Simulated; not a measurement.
# Ge chain started as a zigzag: one chain at several levels of theory, part 3 of 4

How many channels does the Ge chain started as a zigzag carry, and how sure is the answer?

DFT PBE, plane waves, PAW; relaxation of a chain's period (the session's first sound run).

So far, conductance of the lead as this run defines it (G₀): step 3 (bands of the perfect wire, level PBE, k-mesh 1×1×21) 2.00; step 5 (LDA, another cell) 2.00.

**7. Bands of the perfect wire, level RPBE, k-mesh 1×1×20**

This step: DFT RPBE, plane waves, PAW; channels and complex bands of a perfect chain.

The channels are counted again under RPBE, at the period that it gave.

input.yaml reads:

```yaml
crystal:
  lattice:
    - [9.0, 0.0, 0.0]
    - [0.0, 7.5, 0.0]
    - [0.0, 0.0, 4.022463199]
  atoms:
    - { symbol: Ge, position: [0.428960442, 0.5, 0.0] }
    - { symbol: Ge, position: [0.571039558, 0.5, 0.5] }
kpoints:
  mp_grid: { grid: [1, 1, 20] }
  band_path: { path: ["Γ", Z], npoints: 60 }
scf:
  occupations: { method: fermi_dirac, width: 0.05 }
hamiltonian:
  xc: rpbe
output:
  transmission:
    e_range: [-2, 2]
    de: 0.035
    kmesh: [1, 1]
    reduced_basis: true
    leads: [[0, 0]]
  dos: { projected: true, e_range: [-6, 4] }
```

On the command line:

```console
dft run input.yaml --threads 4 --pin off --max-ram 8192MiB --backend cpu --events-out ev --progress --plain --runs-dir out
```

Numbers of over 12 decimals in the logs are rounded to 6 here.

Output:

```text
[...]
Crystal: 2 atoms, lattice volume = 271.516 Å³
Basis set: ecut = 420 eV, 5327 PW (Γ)
Bands: 18, of which v1, the nominal top of the filled ones, is band 14 counted from 1 (13 counted from 0)
Symmetry: 8 space group operations
[...]
k-points: 11 of 20
[...]
k-point 10: bands = [... 10 lower, -10.1937, -10.1937, -3.1821, -3.1821, -1.5021, -1.5021, 2.4844, 2.4844]
--- Transmission ---
  basis      : 595 plane waves across, 5 finite elements along
  points     : 1, standing for a mesh of 1 x 1
[...]
crystal 0  : Ge2, at the sites [0, 0], period 4.0225 Å: whole cells are its period
[...]
filled         : 3.1 meV under the level at which it is neutral
    channels       : 2.000000e0 a spin
[...]
[key lines of the parts left out:]
SCF converged after 6 iterations
Free energy (F): -8599.392697 eV
Fermi energy:    -2.339366 eV
```

Run time: 24 s. Hardware: 4 threads of Arm Neoverse V2, shared host; peak memory 0.81 GiB; 87 s of CPU time.

Table of open channels of the lead, one spin by energy, zero at the Fermi level:

energy (eV), open channels of the lead, one spin and a bar:
```
   -2.000       0.00 
   -1.790       2.00 ####################
   -1.615       2.00 ####################
   -1.405       2.00 ####################
   -1.195       3.00 ##############################
   -0.985       2.00 ####################
   -0.810       2.00 ####################
   -0.600       2.00 ####################
   -0.390       2.00 ####################
   -0.215       2.00 ####################
   -0.005       2.00 ####################
    0.205       2.00 ####################
    0.415       2.00 ####################
    0.590       2.00 ####################
    0.800       2.00 ####################
    1.010       2.00 ####################
    1.185       2.00 ####################
    1.395       1.00 ##########
    1.605       1.00 ##########
    1.815       1.00 ##########
```

At the computed energy nearest the Fermi level there are 2 channels a spin, and the thermal average gives 2.00 G₀.

**8. Relaxation of atoms and period**

This step: DFT PBEsol, plane waves, PAW; relaxation of a chain's period.

The relaxation is repeated under another functional. PBEsol weakens PBE's gradient terms and usually lands between LDA and PBE.

input.yaml reads:

```yaml
crystal:
  lattice:
    - [9.0, 0.0, 0.0]
    - [0.0, 7.5, 0.0]
    - [0.0, 0.0, 4.0262410234]
  atoms:
    - { symbol: Ge, position: [0.440533602, 0.5, 0.0], spin: 0.3 }
    - { symbol: Ge, position: [0.559466398, 0.5, 0.5], spin: 0.3 }
magnetization:
  spin_polarized: true
kpoints:
  mp_grid: { grid: [1, 1, 20] }
scf:
  occupations: { method: fermi_dirac, width: 0.05 }
hamiltonian:
  xc: pbesol
relax:
  cell: { fix: [a, b, alpha, beta, gamma] }
  max_steps: 60
```

Output:

```text
[...]
Crystal: 2 atoms, lattice volume = 271.771 Å³
Basis set: ecut = 420 eV, 5335 PW (Γ), exchange–correlation on 128×108×54 points (8 copies of the dense FFT grid, shifted against one another)
Bands: 19, of which v1, the nominal top of the filled ones, is band 14 counted from 1 (13 counted from 0)
Symmetry: 8 space group operations
[...]
0.000000       0.165180       0.000000
        0.000000       0.000000       0.010936
  P = ⅓ Tr σ = 0.0718 GPa (0.718 kbar)
--- Relaxed structure (4 steps of the walk, 4 accepted, 1 SCFs on fresh bases) ---
[...]
cell:  # Å, volume = 265.8552 Å³
    - [9.0, 0.0, 0.0]
    - [0.0, 7.5, 0.0]
    - [0.0, 0.0, 3.938595]
  atoms:
    - { symbol: Ge, position: [0.430496, 0.5, 0.0] }
    - { symbol: Ge, position: [0.569504, 0.5, 0.5] }
[key lines of the parts left out:]
SCF converged after 5 iterations
Magnetization: -0.0000 μB (14.0000 up, 14.0000 down)
Free energy (F): -8504.304582 eV
Fermi energy:    -2.455003 eV
```

The job ended after 9 s (4 threads; peak memory 0.56 GiB; 33 s of CPU time).

The steps of the relaxation:

| step | energy less that of the first step (eV) | largest force component (eV/Å) | pressure (GPa) | volume (Å³) |
| --- | --- | --- | --- | --- |
| 1 | 0.0000 | 0.7983 | 0.33 | 271.77 |
| 2 | -0.0675 | 0.1893 | 0.17 | 266.23 |
| 3 | -0.0702 | 0.0298 | 0.07 | 265.41 |
| 4 | -0.0704 | 0.0034 | 0.07 | 265.86 |
| 5* | -0.0702 | 0.0034 | 0.07 | 265.86 |

Relaxation steps marked * repeat the geometry before them on a plane-wave basis chosen anew for their cell, so energy and pressure can jump there.

Forces are held to the 8 operations that the run works with; a distortion that breaks them can't arise in this run.

| cell as run | before | after | change |
| --- | --- | --- | --- |
| c (Å) | 4.026 | 3.939 | -2.2 % |

The atoms that moved most (Å, along periodic axes as changes of fractional coordinates times the final cell, across vacuum about the mean position):

| atom | dx | dy | dz | length |
| --- | --- | --- | --- | --- |
| Ge1 | -0.090 | 0.000 | 0.000 | 0.090 |
| Ge2 | 0.090 | 0.000 | 0.000 | 0.090 |

Final coordinates:

```xyz
2
Lattice="9.0000 0.0000 0.0000 0.0000 7.5000 0.0000 0.0000 0.0000 3.9386" Properties=species:S:1:pos:R:3
Ge    3.8745    3.7500    0.0000
Ge    5.1255    3.7500    1.9693
```

The cell's length comes to 3.939 Å, -1.2 % against the first run, with no moment.

**9. The wire at its relaxed period, level PBEsol, k-mesh 1×1×21**

This step: DFT PBEsol, plane waves, PAW; channels and complex bands of a perfect chain.

The channels are counted again under PBEsol, at the period that it gave.

input.yaml reads:

```yaml
crystal:
  lattice:
    - [9.0, 0.0, 0.0]
    - [0.0, 7.5, 0.0]
    - [0.0, 0.0, 3.9385948921]
  atoms:
    - { symbol: Ge, position: [0.430495648, 0.5, 0.0] }
    - { symbol: Ge, position: [0.569504352, 0.5, 0.5] }
kpoints:
  mp_grid: { grid: [1, 1, 21] }
  band_path: { path: ["Γ", Z], npoints: 60 }
scf:
  occupations: { method: fermi_dirac, width: 0.05 }
hamiltonian:
  xc: pbesol
output:
  transmission:
    e_range: [-2, 2]
    de: 0.035
    kmesh: [1, 1]
    reduced_basis: true
    leads: [[0, 0]]
  dos: { projected: true, e_range: [-6, 4] }
```

Output:

```text
[...]
Crystal: 2 atoms, lattice volume = 265.855 Å³
Basis set: ecut = 420 eV, 5211 PW (Γ)
Bands: 18, of which v1, the nominal top of the filled ones, is band 14 counted from 1 (13 counted from 0)
Symmetry: 8 space group operations
[...]
k-points: 11 of 21
[...]
k-point 10: bands = [... 10 lower, -10.6459, -10.2144, -3.4785, -3.1360, -1.7949, -1.4080, 2.4338, 2.8410]
--- Transmission ---
  basis      : 595 plane waves across, 5 finite elements along
  points     : 1, standing for a mesh of 1 x 1
[...]
crystal 0  : Ge2, at the sites [0, 0], period 3.9386 Å: whole cells are its period
[...]
filled         : 2.3 meV over the level at which it is neutral
    channels       : 2.000000e0 a spin
[...]
[key lines of the parts left out:]
SCF converged after 6 iterations
Free energy (F): -8504.303231 eV
Fermi energy:    -2.450980 eV
```

Run time: 25 s. Hardware: 4 threads; peak memory 0.79 GiB; 84 s of CPU time.

At the computed energy nearest the Fermi level there are 2 channels a spin, and the thermal average gives 2.00 G₀.

**10. The series together**

Times are for 4 threads of Arm Neoverse V2, shared host. The runs compared:

| no. | level | conductance of the lead as this run defines it (G₀) | time | memory (GiB) |
| --- | --- | --- | --- | --- |
| 1 | PBE | 2.000 | 20 s | 0.61 |
| 2 | LDA | 2.000 | 22 s | 0.63 |
| 3 | RPBE | 2.000 | 24 s | 0.81 |
| 4 | PBEsol | 2.000 | 25 s | 0.79 |

The runs together. Open channels of the lead against energy, zero at the Fermi level:

| energy (eV) | PBE | LDA | RPBE | PBEsol |
| --- | --- | --- | --- | --- |
| -2.0000 | 2 | 2 | 0 | 2 |
| -1.7550 | 2 | 2 | 2 | 2 |
| -1.5100 | 2 | 2 | 2 | 2 |
| -1.2650 | 3 | 3 | 2 | 3 |
| -0.9850 | 2 | 2 | 2 | 2 |
| -0.7400 | 2 | 2 | 2 | 2 |
| -0.4950 | 2 | 2 | 2 | 2 |
| -0.2500 | 2 | 2 | 2 | 2 |
| -0.0050 | 2 | 2 | 2 | 2 |
| 0.2400 | 2 | 2 | 2 | 2 |
| 0.4850 | 2 | 2 | 2 | 2 |
| 0.7650 | 2 | 2 | 2 | 2 |
| 1.0100 | 2 | 2 | 2 | 2 |
| 1.2550 | 1 | 2 | 1 | 2 |
| 1.5000 | 1 | 1 | 1 | 1 |
| 1.7450 | 1 | 1 | 1 | 1 |

**11. The relaxed wire, cutoff 1061.24 eV**

This step: DFT PBE, plane waves, norm-conserving; relaxation of a chain's period.

The same functional on other atomic datasets tests how far the result hangs on the treatment of the cores. Against the first PBE run of this kind, the cutoff is 1061.24 eV against 420.

input.yaml reads:

```yaml
crystal:
  lattice:
    - [9.0, 0.0, 0.0]
    - [0.0, 7.5, 0.0]
    - [0.0, 0.0, 4.0262410234]
  atoms:
    - { symbol: Ge, position: [0.440533602, 0.5, 0.0], spin: 0.3 }
    - { symbol: Ge, position: [0.559466398, 0.5, 0.5], spin: 0.3 }
magnetization:
  spin_polarized: true
kpoints:
  mp_grid: { grid: [1, 1, 20] }
scf:
  occupations: { method: fermi_dirac, width: 0.05 }
hamiltonian:
  xc: pbe
  pseudopotentials: { kind: nc, accuracy: standard }
relax:
  cell: { fix: [a, b, alpha, beta, gamma] }
  max_steps: 60
```

Output:

```text
[...]
Crystal: 2 atoms, lattice volume = 271.771 Å³
Basis set: ecut = 1061.244064 eV, 21281 PW (Γ), exchange–correlation on 192×160×90 points (8 copies of the dense FFT grid, shifted against one another)
Bands: 19, of which v1, the nominal top of the filled ones, is band 14 counted from 1 (13 counted from 0)
Symmetry: 8 space group operations
[...]
0.000000       0.175310       0.000000
        0.000000       0.000000       0.018888
  P = ⅓ Tr σ = 0.0785 GPa (0.785 kbar)
--- Relaxed structure (4 steps of the walk, 4 accepted, 1 SCFs on fresh bases) ---
[...]
cell:  # Å, volume = 269.3832 Å³
    - [9.0, 0.0, 0.0]
    - [0.0, 7.5, 0.0]
    - [0.0, 0.0, 3.990862]
  atoms:
    - { symbol: Ge, position: [0.429383, 0.5, 0.0] }
    - { symbol: Ge, position: [0.570617, 0.5, 0.5] }
[key lines of the parts left out:]
SCF converged after 5 iterations
Magnetization: -0.0000 μB (14.0000 up, 14.0000 down)
Free energy (F): -4858.773615 eV
Fermi energy:    -2.246212 eV
```

It took 29 s on 4 threads; peak memory 1.2 GiB.

The cell's length comes to 3.991 Å, +0.1 % against the first run, with no moment.

**12. Relaxation of atoms and period**

This step: DFT PBE, plane waves, PAW; relaxation of a chain's period.

No moment formed, so a run without spin should agree; this checks it and saves time.

input.yaml, the sections that differ from step 11:

```yaml
crystal:
  lattice:
    - [9.0, 0.0, 0.0]
    - [0.0, 7.5, 0.0]
    - [0.0, 0.0, 4.0262410234]
  atoms:
    - { symbol: Ge, position: [0.440533602, 0.5, 0.0] }
    - { symbol: Ge, position: [0.559466398, 0.5, 0.5] }
hamiltonian:
  xc: pbe
# kpoints, scf, relax: as in step 11
# magnetization: removed
```

Output:

```text
[...]
Crystal: 2 atoms, lattice volume = 271.771 Å³
Basis set: ecut = 420 eV, 5335 PW (Γ), exchange–correlation on 128×108×54 points (8 copies of the dense FFT grid, shifted against one another)
Bands: 18, of which v1, the nominal top of the filled ones, is band 14 counted from 1 (13 counted from 0)
Symmetry: 8 space group operations
[...]
k-points: 11 of 20
[...]
0.041706       0.000000      -0.000000
        0.000000       0.174949      -0.000000
       -0.000000      -0.000000       0.020827
  P = ⅓ Tr σ = 0.0792 GPa (0.792 kbar)
--- Relaxed structure (4 steps of the walk, 4 accepted, 1 SCFs on fresh bases) ---
[...]
cell:  # Å, volume = 269.1445 Å³
    - [9.0, 0.0, 0.0]
    - [0.0, 7.5, 0.0]
    - [0.0, 0.0, 3.987327]
  atoms:
    - { symbol: Ge, position: [0.429519, 0.5, 0.0] }
    - { symbol: Ge, position: [0.570481, 0.5, 0.500000] }
[key lines of the parts left out:]
SCF converged after 6 iterations
Free energy (F): -8587.635073 eV
Fermi energy:    -2.409774 eV
```

Run time: 3.1 s. Hardware: 4 threads; peak memory 0.5 GiB.

The cell's length comes to 3.987 Å, -0.0 % against the first run, with spin left out.

**13. Comparing the runs**

Times are for 4 threads of Arm Neoverse V2, shared host. Results by setting:

| no. | level | cell length along the wire (Å) | time | memory (GiB) |
| --- | --- | --- | --- | --- |
| 1 | PBE | 3.987 | 9.1 s | 0.56 |
| 2 | LDA | 3.906 | 8.1 s | 0.53 |
| 3 | RPBE | 4.022 | 8.5 s | 0.56 |
| 4 | PBEsol | 3.939 | 9 s | 0.56 |
| 5 | PBE, NC files | 3.991 | 29 s | 1.2 |
| 6 | PBE, no spin | 3.987 | 3.1 s | 0.5 |

**14. Two-component spinors**

This step: DFT PBE, plane waves, fully relativistic PAW; channels of a perfect chain with spin-orbit coupling.

Spin-orbit coupling mixes the spins and splits bands that cross or touch without it, so it can open or close channels. Fully relativistic datasets take the place of the scalar ones. The window is narrow, since spinor matrices are twice as large.

input.yaml reads:

```yaml
crystal:
  lattice:
    - [9.0, 0.0, 0.0]
    - [0.0, 7.5, 0.0]
    - [0.0, 0.0, 3.9873338336]
  atoms:
    - { symbol: Ge, position: [0.42951899, 0.5, 0.0] }
    - { symbol: Ge, position: [0.57048101, 0.5, 0.5] }
kpoints:
  mp_grid: { grid: [1, 1, 21] }
  band_path: { path: ["Γ", Z], npoints: 60 }
scf:
  occupations: { method: fermi_dirac, width: 0.05 }
hamiltonian:
  xc: pbe
  pseudopotentials: { kind: paw_fr }
output:
  transmission:
    e_range: [-0.42, 0.42]
    de: 0.035
    kmesh: [1, 1]
    reduced_basis: false
    leads: [[0, 0]]
magnetization:
  noncollinear: true
  spin_orbit: true
```

Output:

```text
[...]
non-collinear run that drives no moment, with spin-orbit: no starting moment large enough to seed its density (crystal.atoms[].spin), no starting occupations that ask for one, no magnetisation constraint and no magnetic field, so the semilocal B_xc is pinned to zero
Crystal: 2 atoms, lattice volume = 269.145 Å³
Basis set: ecut = 420 eV, 5275 PW (Γ)
Bands: 36, of which v1, the nominal top of the filled ones, is band 28 counted from 1 (27 counted from 0)
Symmetry: 8 space group operations + 8 with time reversal
[...]
k-points: 11 of 21
Projection manifold: j_resolved (fully-relativistic pseudo-atomic orbitals)
[...]
SCF iter   1: F=—  HF=-8588.041569 eV  |F-HF|=—  |Δ(HF+E_count)|=         —  Δρ=1.14e-2  dr2=6.01e-1  dr2_m=0.00e0 (ungated)  ethr=2.13e-3  |M|=0.00e0 ∫|m|=0.00e0 μB  |m|>n=0.0e0 m-floor=0.0e0 τ_xc=0.0e0  β_m=1.00  ⟨swp⟩=1.2  Hψ=1334  notcnv=0
[...]
spin=Noncollinear: LDOS preconditioning applied to the charge; magnetization (m_x, m_y, m_z) channels mix plain (no charge-response kernel on spin).
SCF iter   2: F=—  HF=-8587.835608 eV  |F-HF|=—  |Δ(HF+E_count)|=   2.06e-1  Δρ=4.77e-3  dr2=6.95e-2  dr2_m=0.00e0 (ungated)  ethr=2.13e-3  |M|=0.00e0 ∫|m|=0.00e0 μB  |m|>n=0.0e0 m-floor=0.0e0 τ_xc=0.0e0  β_m=0.92  ⟨swp⟩=3.3  Hψ=352  notcnv=0  defer=2
[...]
SCF iter   8: F=-8587.835126 eV  HF=-8587.835126 eV  |F-HF|=2.59e-9  |Δ(HF+E_count)|=   2.02e-7  Δρ=7.86e-7  dr2=2.55e-9  dr2_m=0.00e0 (ungated)  ethr=3.57e-10  |M|=0.00e0 ∫|m|=0.00e0 μB  |m|>n=0.0e0 m-floor=0.0e0 τ_xc=0.0e0  ⟨swp⟩=11.3  Hψ=744  notcnv=0
SCF 1 converged in 8 iterations: F = -8587.835126 eV  dr2 = 2.55e-9
[...]
transmission: 5 of 5 steps passed
Second SCF, for the conductance: iteration 1, dr2 1.493e-5 eV
Second SCF, for the conductance: iteration 2, dr2 2.160e-6 eV
Second SCF, for the conductance: iteration 3, dr2 1.329e-7 eV
Second SCF, for the conductance: iteration 4, dr2 3.994e-9 eV
transmission: 5 of 5 steps passed
SCF converged after 8 iterations
Magnetization: |M| = 0.0000 μB,  M = (+0.0000, +0.0000, +0.0000) μB
Absolute magnetization: 0.0000 μB (∫|m|)
  site 0: m = (+0.0000, +0.0000, +0.0000) μB, |m| = 0.0000 μB  (R = 0.97 Å)
  site 1: m = (+0.0000, +0.0000, +0.0000) μB, |m| = 0.0000 μB  (R = 0.97 Å)
Free energy (F): -8587.835126 eV
[...]
Internal energy: -8587.822691 eV  (E = F + TS)
E sigma→0 (E₀):  -8587.828908 eV
Entropy (-TS):   -0.012435 eV (-6.217 meV/atom)
Fermi energy:    -2.407341 eV
[...]
--- Band table (eV; the first three rows and the last of 11) ---
  k-point 0: bands = [... 24 lower, -3.6941, -3.6941, -3.5759, -3.5759, -1.1799, -1.1799, -0.3906, -0.3906, ... 4 higher]
  k-point 1: bands = [... 24 lower, -3.7057, -3.7057, -3.6672, -3.6672, -1.1860, -1.1860, -0.1777, -0.1777, ... 4 higher]
  k-point 2: bands = [... 24 lower, -3.9718, -3.9718, -3.6105, -3.6105, -1.2071, -1.2071, 0.3673, 0.3673, ... 4 higher]
  k-point 10: bands = [... 24 lower, -3.4252, -3.4252, -3.0957, -3.0957, -1.7467, -1.7467, -1.3743, -1.3743, ... 4 higher]
--- Transmission ---
  basis      : 595 plane waves across, 5 finite elements along
  points     : 1, standing for a mesh of 1 x 1
  filling    : by a second SCF (4 iterations) under fermi_dirac of width 0.025852 eV on a mesh of 1 x 1 x 95, whose Fermi level is -2.407455 eV
[...]
crystal 0  : Ge2, at the sites [0, 0], period 3.9873 Å: whole cells are its period
[...]
filled         : 0.1 meV over the level at which it is neutral
    channels       : 0.000000e0 of both spins
[...]
slowest decay  : 0.0079 /Å at (0.0000, 0.0000)
```

Wall time 25 min (4 threads); peak memory 6 GiB; 88 min of CPU time.

Numbers from this step:

```yaml
energy_at_zero_smearing: -8587.8289 eV
conductance_of_the_lead_as_this_run_defines_it: 0.8382 G₀
slowest_decay_in_the_lead_at_the_energy_nearest_the_fermi_level: 0.0079 Å⁻¹
channels_at_the_energy_nearest_the_fermi_level_both_spins: 0
band_gap: 0.06911 eV
```

The open channels of the lead, both spins by energy, zero at the Fermi level:

| energy (eV) | open channels of the lead, both spins |
| --- | --- |
| -0.420 | 4 |
| -0.385 | 4 |
| -0.350 | 4 |
| -0.315 | 4 |
| -0.280 | 4 |
| -0.245 | 4 |
| -0.210 | 4 |
| -0.175 | 4 |
| -0.140 | 4 |
| -0.105 | 4 |
| -0.070 | 4 |
| -0.035 | 4 |
| 0.000 | 0 |
| 0.035 | 4 |
| 0.070 | 4 |
| 0.105 | 4 |
| 0.140 | 4 |
| 0.175 | 4 |
| 0.210 | 4 |
| 0.245 | 4 |
| 0.280 | 4 |
| 0.315 | 4 |
| 0.350 | 4 |
| 0.385 | 4 |
| 0.420 | 4 |

The slowest values at each energy, most degenerate partners merged, listed up to 1.5 1/Å. The Im kz of the slowest decaying states by energy, zero at the Fermi level:

| energy (eV) | decay 1 (Å⁻¹) | decay 2 (Å⁻¹) | decay 3 (Å⁻¹) | decay 4 (Å⁻¹) |
| --- | --- | --- | --- | --- |
| -0.420 | 0.140 | 0.806 | 1.10 | 1.14 |
| -0.385 | 0.141 | 0.800 | 1.09 | 1.14 |
| -0.350 | 0.143 | 0.794 | 1.09 | 1.14 |
| -0.315 | 0.144 | 0.788 | 1.08 | 1.13 |
| -0.280 | 0.146 | 0.782 | 1.08 | 1.13 |
| -0.245 | 0.147 | 0.775 | 1.07 | 1.12 |
| -0.210 | 0.148 | 0.769 | 1.07 | 1.12 |
| -0.175 | 0.149 | 0.763 | 1.07 | 1.12 |
| -0.140 | 0.150 | 0.756 | 1.06 | 1.11 |
| -0.105 | 0.151 | 0.749 | 1.06 | 1.11 |
| -0.070 | 0.151 | 0.743 | 1.05 | 1.10 |
| -0.035 | 0.152 | 0.736 | 1.05 | 1.10 |
| 0.000 | 0.00786 | 0.153 | 0.729 | 1.04 |
| 0.035 | 0.153 | 0.722 | 1.04 | 1.09 |
| 0.070 | 0.154 | 0.715 | 1.03 | 1.09 |
| 0.105 | 0.154 | 0.708 | 1.03 | 1.08 |
| 0.140 | 0.154 | 0.701 | 1.03 | 1.08 |
| 0.175 | 0.154 | 0.694 | 1.02 | 1.07 |
| 0.210 | 0.155 | 0.686 | 1.02 | 1.07 |
| 0.245 | 0.155 | 0.679 | 1.01 | 1.06 |
| 0.280 | 0.155 | 0.671 | 1.01 | 1.06 |
| 0.315 | 0.154 | 0.663 | 1.00 | 1.05 |
| 0.350 | 0.154 | 0.655 | 0.998 | 1.05 |
| 0.385 | 0.154 | 0.647 | 0.993 | 1.04 |
| 0.420 | 0.154 | 0.639 | 0.988 | 1.04 |

The electronic bands at the labelled points (eV, zero at the Fermi level):

| point | band 25 | band 26 | band 27 | band 28 | band 29 | band 30 | band 31 | band 32 |
| --- | --- | --- | --- | --- | --- | --- | --- | --- |
| Γ | -1.29 | -1.29 | -1.17 | -1.17 | 1.23 | 1.23 | 2.02 | 2.02 |
| halfway | -2.01 | -2.01 | -0.73 | -0.73 | 0.84 | 0.84 | 2.74 | 2.74 |
| Z | -0.86 | -0.86 | -0.86 | -0.86 | 0.84 | 0.84 | 0.84 | 0.84 |

At the computed energy nearest the Fermi level there are 0 spinor channels, and the thermal average gives 0.838 G₀; the gap is 0.07 eV.

For the conductance of the lead as this run defines it, step 3 gave 2.00 G₀; this run, with PBE spin-orbit, gives 0.838 G₀ (-58 %).

[end of part 3 of 4]

[Logs are printed without paths, hosts, clocks, repeated set-up lines and the standing remarks that a program may print on its own settings, such as how far it seeks lower states.]

[Hosts, paths, dates, database ids (printed as entryN), source tags and the programs' standing remarks are cut or masked in the printed files.]
